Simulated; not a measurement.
# Scatterers in a linear Na chain, part 5 of 5

Which defect blocks the current most, and in which spin?

DFT PBE, plane waves, PAW; relaxation of a chain's period (the session's first sound run).

So far, conductance of the junction (G₀): step 5 (transmission, 14 atoms, spin collinear, defect CN placed at the side, bridge …) 2.4e-4; step 8 (the open system, 13 atoms, spin none, defect S placed at the side, top site) 0.386.

## Step 10: The same system on other settings

This step: DFT PBE, plane waves, PAW; transmission of a junction in a chain; changed: output.transmission.e_range = [-0.02, 0.02], output.transmission.de = 0.01, scf.max_iter = 50.

System of this step: linear Na chain, CN placed at the side, bridge site. The cell holds 14 atoms: 12 Na, 1 C and 1 N. Cell: a = 7.500 Å, b = 7.500 Å, c = 40.435 Å, α = 90.0°, β = 90.0°, γ = 90.0°. Regions: held atoms, 7 atoms (7 Na); free atoms, 7 atoms (5 Na, 1 C and 1 N). Vacuum lies along a and b. The structure's axis is c.

The input of the transmission run (CN placed at the side, bridge site) is made doubtful on purpose.

File input.yaml:

```yaml
crystal:
  lattice:
    - [7.5, 0.0, 0.0]
    - [0.0, 7.5, 0.0]
    - [0.0, 0.0, 40.4353613881]
  atoms:
    - { symbol: Na, position: [0.5, 0.5, 0.0] }
    - { symbol: Na, position: [0.5, 0.5, 0.083333333] }
    - { symbol: Na, position: [0.5, 0.5, 0.166666667] }
    - { symbol: Na, position: [0.5, 0.5, 0.25] }
    - { symbol: Na, position: [0.5, 0.5796192755, 0.3453104952], spin: 0.15 }
    - { symbol: Na, position: [0.5, 0.1259247133, 0.3887363522] }
    - { symbol: Na, position: [0.5, 0.5491996291, 0.4515105746] }
    - { symbol: Na, position: [0.5, 0.4996160497, 0.5957167758] }
    - { symbol: Na, position: [0.5, 0.2358986089, 0.6743359261], spin: 0.08 }
    - { symbol: Na, position: [0.5, 0.5, 0.75] }
    - { symbol: Na, position: [0.5, 0.5, 0.833333333] }
    - { symbol: Na, position: [0.5, 0.5, 0.916666667] }
    - { symbol: C, position: [0.5, 0.5446271213, 0.5109828285] }
    - { symbol: "N", position: [0.5, 0.5355648611, 0.5399315153] }
magnetization:
  spin_polarized: true
kpoints:
  mp_grid: { grid: [1, 1, 3] }
scf:
  occupations: { method: fermi_dirac, width: 0.05 }
  max_iter: 50
hamiltonian:
  xc: pbe
output:
  transmission:
    e_range: [-0.02, 0.02]
    de: 0.01
    kmesh: [1, 1]
    reduced_basis: true
    leads: [[11, 0]]
  dos: { projected: true, e_range: [-4, 3] }
  write_potential: true
  write_density: true
  volumetric_format: npy
```

On the command line:

```sh
dft run input.yaml --threads 4 --pin off --max-ram 8192MiB --backend cpu --events-out ev --progress --plain --runs-dir out
```

Numbers of over 12 decimals in the logs are rounded to 6 here.

Output:

```text
[...]
Crystal: 14 atoms, lattice volume = 2274.489 Å³
Basis set: ecut = 420 eV, 44495 PW (Γ)
Bands: 73, of which v1, the nominal top of the filled ones, is band 59 counted from 1 (58 counted from 0)
Symmetry: 2 space group operations
[...]
k-points: 2 of 3 (time reversal used)
[...]
Starting moments: Σ|m| = 0.23 μB on 2 of 14 sites
[...]
SCF iter   1: F=—  HF=-18471.316831 eV  |F-HF|=—  |Δ(HF+E_count)|=         —  Δρ=1.66e-2 (↑1.66e-2 ↓1.66e-2)  dr2=1.12e2  dr2_m=4.89e-2  M=0.007 μB ∫|m|=0.033 μB  β_m=0.30  ethr=3.10e-3  ⟨swp⟩=8.5  Hψ=1390  notcnv=0  defer=6
[...]
SCF iter  43: F=-18466.885315 eV  HF=-18466.885315 eV  |F-HF|=5.22e-9  |Δ(HF+E_count)|=   3.73e-8  Δρ=1.70e-7 (↑1.70e-7 ↓1.60e-7)  dr2=3.84e-9  dr2_m=4.63e-10  M=0.947 μB ∫|m|=2.502 μB  ethr=5.96e-12  ⟨swp⟩=6.0  Hψ=744  notcnv=0
SCF 1 converged in 43 iterations: F = -18466.885315 eV  dr2 = 3.84e-9
[...]
transmission: 102 of 612 steps passed
transmission: 153 of 612 steps passed
[...]
transmission: 612 of 612 steps passed
[...]
SCF converged after 43 iterations
Magnetization: 0.9470 μB (58.9735 up, 58.0265 down)
Absolute magnetization: 2.5103 μB (∫|ρ↑−ρ↓|, with the PAW one-centre terms)
[...]
Per-site moments (μB) at R_I (Å): [(0.00527594, 1.389966), (0.00977594, 1.389966), (0.00973319, 1.389966), (0.011127, 1.389966), (0.049053, 1.579490), (0.017658, 1.579490), (0.00627644, 0.992073), (0.010577, 0.937098), (0.027423, 1.503447), (0.031341, 1.389966), (0.010190, 1.389966), (0.010589, 1.389966), (0.00152539, 0.483665), (0.0017935, 0.483665)]
Free energy (F): -18466.885315 eV
[...]
Internal energy: -18466.870836 eV  (E = F + TS)
E sigma→0 (E₀):  -18466.878075 eV
Entropy (-TS):   -0.014479 eV (-1.034 meV/atom)
Fermi energy:    -2.006900 eV
[...]
--- Band table (eV) ---
  k-point 0 ↑: bands = [... 55 lower, -2.7635, -2.5823, -2.3452, -2.1907, -1.6723, -1.3274, -0.9087, -0.6913, ... 10 higher]
  k-point 1 ↑: bands = [... 55 lower, -2.7651, -2.5791, -2.3518, -2.1848, -1.6764, -1.3228, -0.9114, -0.6899, ... 10 higher]
  k-point 0 ↓: bands = [... 55 lower, -2.7107, -2.5363, -2.3123, -1.8336, -1.6127, -1.2634, -0.8339, -0.6376, ... 10 higher]
  k-point 1 ↓: bands = [... 55 lower, -2.7117, -2.5346, -2.3143, -1.8281, -1.6209, -1.2575, -0.8369, -0.6363, ... 10 higher]
--- Transmission ---
  basis      : 497 plane waves across, 51 finite elements along
  points     : 1, standing for a mesh of 1 x 1
[...]
channels       : 1.000000e0 up, 1.000000e0 down
    conductance    : none, the energies end too early or step too widely for 300 K: set another output.transmission.e_range or a lower de, or, where they end at an eighth of basis.ecutwfc, a higher one
  junction   : crystal 0 to crystal 0, 1.68 to 38.75 Å
    transmission   : 2.646651e-4 up, 1.626283e-4 down
[...]
```

Run time: 77 s. Hardware: 4 threads of Intel Xeon Platinum 8259CL at 2.50GHz (Skylake/Cascade Lake), shared host; peak memory 3.2 GiB.

Residual by cycle:

cycle, log10 residual and a bar from the least value:
```
        1        2.1 ##############################
        5        0.5 #########################
        9       -1.1 #####################
       12       -2.4 #################
       16       -4.5 ###########
       20       -4.4 ###########
       24       -6.2 ######
       28       -5.0 ##########
       32       -3.4 ##############
       35       -4.5 ###########
       39       -6.5 #####
       43       -8.4
```

The run finished. A setting was moved off its sound value on purpose, so it serves as a test and not as the result.

The fault put into the input: a range too narrow for a conductance (output.transmission.e_range = [-0.02, 0.02] and output.transmission.de = 0.01).

## Step 11: Outcome

| Item | Value |
| --- | --- |
| conductance of the perfect wire | 1.000 G₀ |
| conductance, CN placed at the side, bridge site | 2.4e-4 G₀ |
| thermopower, CN placed at the side, bridge site | 5.28 μV/K |
| spin polarisation of T at the Fermi level, CN placed at the side, bridge site | 23.7 % |
| conductance, S placed at the side, top site | 0.386 G₀ |
| thermopower, S placed at the side, top site | -2.33 μV/K |

**Reading.** The lowest conductance comes with CN placed at the side, bridge site (2.4e-4 G₀) and the highest with S placed at the side, top site (0.386 G₀). With CN placed at the side, bridge site, 0 % of the conductance of that run's own lead (1.000 G₀) is left, so it blocks most of the current. With S placed at the side, top site, 39 % of the conductance of that run's own lead (1.000 G₀) is left. Transport is coherent and elastic here: the atoms are frozen, so scattering by vibrations plays no part. With CN placed at the side, bridge site and S placed at the side, top site several atoms of the wire itself moved far in the relaxation, so the changed stretch between the held leads may scatter as well as the defect. Adsorbates are named by the site where they were placed; the distances after each relaxation show where they ended. No search over magnetic orders was made; another may lie lower. In 3 runs the program finds the step of the lead's Hamiltonian too large, so longer leads may change the transmission. The box is narrow for bonds this long, so the chain feels its sideways images. One term of the program's error estimate for a conductance, of a junction or of the perfect wire, reaches 36 % in this session. The adsorbed S moved by 2.6 Å in the relaxation, so the site named is where it was put. The program marked the mesh across the current as unconverged (a run): one point across may be too few, as where atoms come near their images or a face has no vacuum. The lead's cell of one atom keeps the chain straight and evenly spaced; a zigzag or dimerised form may lie lower.

[Logs are printed without paths, hosts, clocks, repeated set-up lines and the standing remarks that a program may print on its own settings, such as how far it seeks lower states.]

[Hosts, paths, dates, database ids (printed as entryN), source tags and the programs' standing remarks are cut or masked in the printed files.]
